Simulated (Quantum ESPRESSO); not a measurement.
# BaZrO3, cubic perovskite type, strained in the (001) plane: a series in biaxial strain in the plane, part 5 of 6

Aim: how the results for BaZrO3, cubic perovskite type, strained in the (001) plane change with biaxial strain in the plane.

Quantum ESPRESSO 7.5; plane-wave DFT, PBE, PseudoDojo norm-conserving pseudopotentials.

So far. Step 6 (Relaxing cell and ions, -3 %):  The last row is no step: it is a fresh SCF in the final cell with a new plane-wave basis, -0 meV from the row before.

### Step 9. Variable-cell relaxation, 3 %

The input, m7.relax.in:

```
&control
  prefix = 'm7.relax'
  outdir = './out'
  pseudo_dir = './pseudo'
  nstep = 40
  forc_conv_thr = 0.001
  calculation = 'vc-relax'
/
&system
  ibrav = 0
  nat = 5
  ntyp = 3
  ecutwfc = 90
  ecutrho = 360
  occupations = 'fixed'
/
&electrons
  conv_thr = 1e-10
  mixing_beta = 0.6
  electron_maxstep = 120
/
&ions
/
&cell
  cell_dofree = 'z'
  press_conv_thr = 0.3
/
ATOMIC_SPECIES
  Ba  137.3270  Ba.dojo-sr-pbe-0.4.1-standard.upf
  O   15.9990  O.dojo-sr-pbe-0.4.1-standard.upf
  Zr  91.2240  Zr.dojo-sr-pbe-0.4.1-standard.upf
CELL_PARAMETERS angstrom
  4.35535131054000 0.00000000000000 0.00000000000000
  0.00000000000000 4.35535131054000 0.00000000000000
  0.00000000000000 0.00000000000000 4.22849641800000
ATOMIC_POSITIONS crystal
  Ba  0.000000000000 0.000000000000 0.000000000000
  O   0.500000000000 0.500000000000 0.000000000000
  Zr  0.500000000000 0.500000000000 0.500000000000
  O   0.500000000000 0.000000000000 0.500000000000
  O   0.000000000000 0.500000000000 0.500000000000
K_POINTS automatic
  6 6 6 0 0 0
```

Started as:

```console
$ OMP_NUM_THREADS=1 mpirun -n 4 pw.x -nk 4 -in m7.relax.in > m7.relax.out
```

What it wrote:

```text
[banner, memory and clock lines left out]
Program PWSCF v.7.5 starts
[...]
Message from routine setup:
[...]
number of electrons       =        40.00
     number of Kohn-Sham states=           20
     kinetic-energy cutoff     =      90.0000  Ry
     charge density cutoff     =     360.0000  Ry
[...]
number of k points=    40
[...]
Dense  grid:    62493 G-vectors     FFT dimensions: (  50,  50,  50)
[...]
Starting wfcs are   27 randomized atomic wfcs
[...]
estimated scf accuracy    <       1.71696077 Ry
[...]
estimated scf accuracy    <       2.39695822 Ry
[...]
estimated scf accuracy    <       0.02270169 Ry
[...]
estimated scf accuracy    <       0.04221903 Ry
[...]
estimated scf accuracy    <       0.00832789 Ry
[...]
estimated scf accuracy    <       0.00240228 Ry
[...]
estimated scf accuracy    <       0.00004358 Ry
[...]
estimated scf accuracy    <       0.00024192 Ry
[...]
estimated scf accuracy    <       0.00000238 Ry
[...]
estimated scf accuracy    <       0.00000023 Ry
[...]
estimated scf accuracy    <       0.00000017 Ry
[...]
estimated scf accuracy    <       0.00000008 Ry
[...]
estimated scf accuracy    <          6.3E-09 Ry
[...]
estimated scf accuracy    <          2.6E-09 Ry
[...]
estimated scf accuracy    <          2.1E-10 Ry
[...]
highest occupied level (ev):     8.8577
!    total energy              =    -257.36214760 Ry
     estimated scf accuracy    <          1.5E-11 Ry
[...]
one-electron contribution =     -58.08463487 Ry
     hartree contribution      =      51.64356601 Ry
     xc contribution           =     -58.53855463 Ry
     ewald contribution        =    -192.38252412 Ry
     convergence has been achieved in  16 iterations
[...]
Total force =     0.000000     Total SCF correction =     0.000000
[...]
estimated scf accuracy    <       0.00004481 Ry
[...]
estimated scf accuracy    <       0.00002524 Ry
[...]
estimated scf accuracy    <       0.00000312 Ry
[...]
estimated scf accuracy    <       0.00000039 Ry
[...]
estimated scf accuracy    <       0.00000004 Ry
[...]
estimated scf accuracy    <          3.0E-09 Ry
[...]
estimated scf accuracy    <          2.6E-09 Ry
[...]
estimated scf accuracy    <          1.6E-10 Ry
[...]
highest occupied level (ev):     8.9492
!    total energy              =    -257.36299826 Ry
     estimated scf accuracy    <          2.6E-11 Ry
[...]
one-electron contribution =     -57.47273195 Ry
     hartree contribution      =      51.49446815 Ry
     xc contribution           =     -58.56238708 Ry
     ewald contribution        =    -192.82234738 Ry
     convergence has been achieved in   9 iterations
[...]
Total force =     0.000000     Total SCF correction =     0.000000
[...]
estimated scf accuracy    <       0.00005767 Ry
[...]
estimated scf accuracy    <       0.00003184 Ry
[...]
estimated scf accuracy    <       0.00000363 Ry
[...]
estimated scf accuracy    <       0.00000048 Ry
[...]
estimated scf accuracy    <       0.00000004 Ry
[...]
estimated scf accuracy    <          3.3E-09 Ry
[...]
estimated scf accuracy    <          2.3E-09 Ry
[...]
estimated scf accuracy    <          1.8E-10 Ry
[...]
estimated scf accuracy    <          3.2E-11 Ry
[...]
estimated scf accuracy    <          1.5E-11 Ry
[...]
highest occupied level (ev):     9.0516
!    total energy              =    -257.36331507 Ry
     estimated scf accuracy    <          3.1E-13 Ry
[...]
one-electron contribution =     -56.80280399 Ry
     hartree contribution      =      51.33474034 Ry
     xc contribution           =     -58.58941173 Ry
     ewald contribution        =    -193.30583969 Ry
     convergence has been achieved in  11 iterations
[...]
Total force =     0.000000     Total SCF correction =     0.000000
[...]
estimated scf accuracy    <       0.00000009 Ry
[...]
estimated scf accuracy    <       0.00000003 Ry
[...]
estimated scf accuracy    <          3.9E-09 Ry
[...]
estimated scf accuracy    <          3.7E-10 Ry
[...]
estimated scf accuracy    <          5.1E-11 Ry
[...]
estimated scf accuracy    <          6.5E-12 Ry
[...]
estimated scf accuracy    <          3.8E-12 Ry
[...]
highest occupied level (ev):     9.0477
!    total energy              =    -257.36331553 Ry
     estimated scf accuracy    <          1.1E-13 Ry
[...]
one-electron contribution =     -56.82805033 Ry
     hartree contribution      =      51.34069223 Ry
     xc contribution           =     -58.58837526 Ry
     ewald contribution        =    -193.28758216 Ry
     convergence has been achieved in   8 iterations
[...]
Total force =     0.000000     Total SCF correction =     0.000000
[...]
number of electrons       =        40.00
     number of Kohn-Sham states=           20
     kinetic-energy cutoff     =      90.0000  Ry
     charge density cutoff     =     360.0000  Ry
[...]
number of k points=    40
[...]
Dense  grid:    61483 G-vectors     FFT dimensions: (  50,  50,  48)
[...]
Starting wfcs are   27 randomized atomic wfcs
[...]
estimated scf accuracy    <       1.58526103 Ry
[...]
estimated scf accuracy    <       1.90312323 Ry
[...]
estimated scf accuracy    <       0.01875537 Ry
[...]
estimated scf accuracy    <       0.05224159 Ry
[...]
estimated scf accuracy    <       0.01498421 Ry
[...]
estimated scf accuracy    <       0.00350892 Ry
[...]
estimated scf accuracy    <       0.00071163 Ry
[...]
estimated scf accuracy    <       0.00034533 Ry
[...]
estimated scf accuracy    <       0.00005166 Ry
[...]
estimated scf accuracy    <       0.00000024 Ry
[...]
estimated scf accuracy    <          7.9E-09 Ry
[...]
estimated scf accuracy    <       0.00000013 Ry
[...]
estimated scf accuracy    <          6.3E-09 Ry
[...]
estimated scf accuracy    <          1.9E-09 Ry
[...]
estimated scf accuracy    <          5.4E-11 Ry
[...]
estimated scf accuracy    <          5.2E-11 Ry
[...]
estimated scf accuracy    <          1.9E-12 Ry
[...]
highest occupied level (ev):     9.0477
!    total energy              =    -257.36331683 Ry
     estimated scf accuracy    <          6.9E-14 Ry
[...]
one-electron contribution =     -56.82805052 Ry
     hartree contribution      =      51.34068761 Ry
     xc contribution           =     -58.58837176 Ry
     ewald contribution        =    -193.28758216 Ry
     convergence has been achieved in  18 iterations
[...]
Total force =     0.000000     Total SCF correction =     0.000000
[...]
```

It took 3 min on 4 MPI ranks of Arm Neoverse V1, shared host; peak memory 0.48 GiB.

Relaxation path:

| step | energy less that of the first step (eV) | largest force (eV/Å) | volume (Å³) |
| --- | --- | --- | --- |
| 1 | 0.0000 | 0.0000 | 80.21 |
| 2 | -0.0116 | 0.0000 | 79.64 |
| 3 | -0.0159 | 0.0000 | 79.01 |
| 4 | -0.0159 | 0.0000 | 79.03 |
| 5 | -0.0159 | 0.0000 | 79.03 |

```
conventional cell, symmetrised  before  after  change
                         a (Å)   4.355  4.355  +0.0 %
                         b (Å)   4.355  4.355  +0.0 %
                         c (Å)   4.228  4.166  -1.5 %
              volume (Å³/atom)   16.04  15.81  -1.5 %
```

 The last row is no step: it is a fresh SCF in the final cell with a new plane-wave basis, -0 meV from the row before.

Numbers from this step:

```
free energy                    : -3501.6063 eV
valence top, on the run's zero : 9.048 eV
```

### Step 10. Self-consistent run, 3 %

The input, m7.scf.in:

```
&control
  prefix = 'm7.scf'
  outdir = './out'
  pseudo_dir = './pseudo'
  calculation = 'scf'
  tprnfor = .true.
/
&system
  ibrav = 0
  nat = 5
  ntyp = 3
  ecutwfc = 72
  ecutrho = 288
  occupations = 'fixed'
  nbnd = 24
/
&electrons
  conv_thr = 1e-09
  mixing_beta = 0.6
  electron_maxstep = 120
/
ATOMIC_SPECIES
  Ba  137.3270  Ba.dojo-sr-pbe-0.4.1-standard.upf
  O   15.9990  O.dojo-sr-pbe-0.4.1-standard.upf
  Zr  91.2240  Zr.dojo-sr-pbe-0.4.1-standard.upf
CELL_PARAMETERS angstrom
  4.35535131100000 0.00000000000000 0.00000000000000
  0.00000000000000 4.35535131100000 0.00000000000000
  0.00000000000000 0.00000000000000 4.16633863800000
ATOMIC_POSITIONS crystal
  Ba  0.000000000000 0.000000000000 0.000000000000
  O   0.500000000000 0.500000000000 0.000000000000
  Zr  0.500000000000 0.500000000000 0.500000000000
  O   0.500000000000 0.000000000000 0.500000000000
  O   0.000000000000 0.500000000000 0.500000000000
K_POINTS automatic
  6 6 6 0 0 0
```

Started as:

```console
$ OMP_NUM_THREADS=1 mpirun -n 4 pw.x -nk 4 -in m7.scf.in > m7.scf.out
```

What it wrote:

```text
[banner, memory and clock lines left out]
Program PWSCF v.7.5 starts
[...]
Message from routine setup:
[...]
number of electrons       =        40.00
     number of Kohn-Sham states=           24
     kinetic-energy cutoff     =      72.0000  Ry
     charge density cutoff     =     288.0000  Ry
[...]
number of k points=    40
[...]
Dense  grid:    43935 G-vectors     FFT dimensions: (  45,  45,  45)
[...]
Starting wfcs are   27 randomized atomic wfcs
[...]
estimated scf accuracy    <       1.68621900 Ry
[...]
estimated scf accuracy    <       2.69869136 Ry
[...]
estimated scf accuracy    <       0.02679983 Ry
[...]
estimated scf accuracy    <       0.02167191 Ry
[...]
estimated scf accuracy    <       0.00668765 Ry
[...]
estimated scf accuracy    <       0.00275605 Ry
[...]
estimated scf accuracy    <       0.00036998 Ry
[...]
estimated scf accuracy    <       0.00001720 Ry
[...]
estimated scf accuracy    <       0.00001662 Ry
[...]
estimated scf accuracy    <       0.00000173 Ry
[...]
estimated scf accuracy    <       0.00000055 Ry
[...]
estimated scf accuracy    <       0.00000003 Ry
[...]
estimated scf accuracy    <       0.00000002 Ry
[...]
highest occupied, lowest unoccupied level (ev):     9.0472   11.9638
!    total energy              =    -257.36132549 Ry
     estimated scf accuracy    <          2.1E-10 Ry
[...]
one-electron contribution =     -56.82539125 Ry
     hartree contribution      =      51.33848722 Ry
     xc contribution           =     -58.58683932 Ry
     ewald contribution        =    -193.28758214 Ry
     convergence has been achieved in  14 iterations
[...]
Total force =     0.000000     Total SCF correction =     0.000000
[...]
```

It took 31 s on 4 MPI ranks; peak memory 0.38 GiB; 2 min of CPU time.

Read from the output:

| Property | Result |
| --- | --- |
| free energy | -3501.5792 eV |
| valence top, on the run's zero | 9.047 eV |
| conduction bottom, on the run's zero | 11.96 eV |
| gap by band count | 2.917 eV |

### Step 11. Complex bands with pwcond.x, 3 %

The input, m7.cbs.in:

```
&inputcond
  outdir = './out'
  prefixl = 'm7.scf'
  band_file = 'm7.cbs'
  ikind = 0
  ewind = 4.0
  epsproj = 1e-05
  nz1 = 7
  energy0 = 4.95
  denergy = -0.15
/
3
  0.00000000 0.00000000 1.00000000
  0.50000000 0.00000000 1.00000000
  0.50000000 0.50000000 1.00000000
41
```

Started as:

```console
$ OMP_NUM_THREADS=1 mpirun -n 4 pwcond.x -in m7.cbs.in > m7.cbs.out
```

What it wrote:

```text
[banner, memory and clock lines left out]
Program PWCOND v.7.5 starts
[citation notice left out]

[...]
./out/m7.scf.save/

     IMPORTANT: XC functional enforced from input :
     Exchange-correlation= PBE
                           (   1   4   3   4   0   0   0)
     Any further DFT definition will be discarded
     Please, verify this is what you really want

     Check: negative core charge=   -0.000003
     Reading collected, re-writing distributed wavefunctions

===== INPUT FILE containing the left lead =====

     GEOMETRY:

[...]
0.1225639  -0.0000000  -0.9000000
 Left moving states:
   k1(2pi/a)   k2(2pi/a)   E-Ef (eV)
   0.0273454   0.0000000  -0.9000000
  -0.1225639  -0.0000000  -0.9000000
  -0.1225639  -0.0000000  -0.9000000

---  E-Ef =   -1.0500000  k =    0.5000000   0.5000000
---  ie =         41  ik =          3
 Nchannels of the left tip =            3
 Right moving states:
   k1(2pi/a)   k2(2pi/a)   E-Ef (eV)
   0.0635207  -0.0000000  -1.0500000
   0.0635207  -0.0000000  -1.0500000
  -0.0711052   0.0000000  -1.0500000
 Left moving states:
   k1(2pi/a)   k2(2pi/a)   E-Ef (eV)
  -0.0635207  -0.0000000  -1.0500000
  -0.0635207  -0.0000000  -1.0500000
   0.0711052   0.0000000  -1.0500000

[...]
```

It took 3.7 min on 4 MPI ranks; peak memory 0.3 GiB; 15 min of CPU time.

K across = (0, 0) in the cell's reciprocal vectors; values within 0.0025 1/Å of each other count once, columns are sorted by size at each energy, a dash where no further value was kept. Im kz of the slowest decaying states against energy, zero at the highest filled level of the SCF mesh:

```
energy (eV)  decay 1 (Å⁻¹)  decay 2 (Å⁻¹)  decay 3 (Å⁻¹)
      -1.05          0.212          0.747          0.792
      -0.75          0.102          0.118          0.291
      -0.45          0.097          0.236          0.276
      -0.15          0.082           0.17          0.317
       0.00           0.13          0.261          0.376
       0.15           0.16          0.288          0.396
       0.45          0.203          0.313          0.425
       0.60          0.219          0.318          0.436
       0.90          0.244          0.323          0.451
       1.20          0.263          0.319          0.459
       1.50          0.277          0.309           0.46
       1.80          0.289          0.454           0.46
       2.10          0.266          0.297          0.443
       2.40          0.231          0.303          0.427
       2.70          0.181          0.307          0.354
       3.00          0.092          0.309          0.378
       3.30          0.308          0.343          0.383
       3.45          0.198          0.307          0.323
       3.75          0.274          0.302          0.333
       4.05          0.208          0.286          0.293
       4.35          0.093          0.223          0.277
       4.65          0.112          0.245          0.326
       4.95          0.185          0.303          0.456
```

[end of part 5 of 6]

[Logs are printed without paths, hosts, clocks, repeated set-up lines and the standing remarks that a program may print on its own settings, such as how far it seeks lower states.]

[Hosts, paths, dates, database ids (printed as entryN), source tags and the programs' standing remarks are cut or masked in the printed files.]

[Maps of the electrostatic potential energy from the unnamed code leave out the sawtooth potential of an applied field or a dipole correction, so their vacuum need not be flat; planar profiles and work functions include it.]
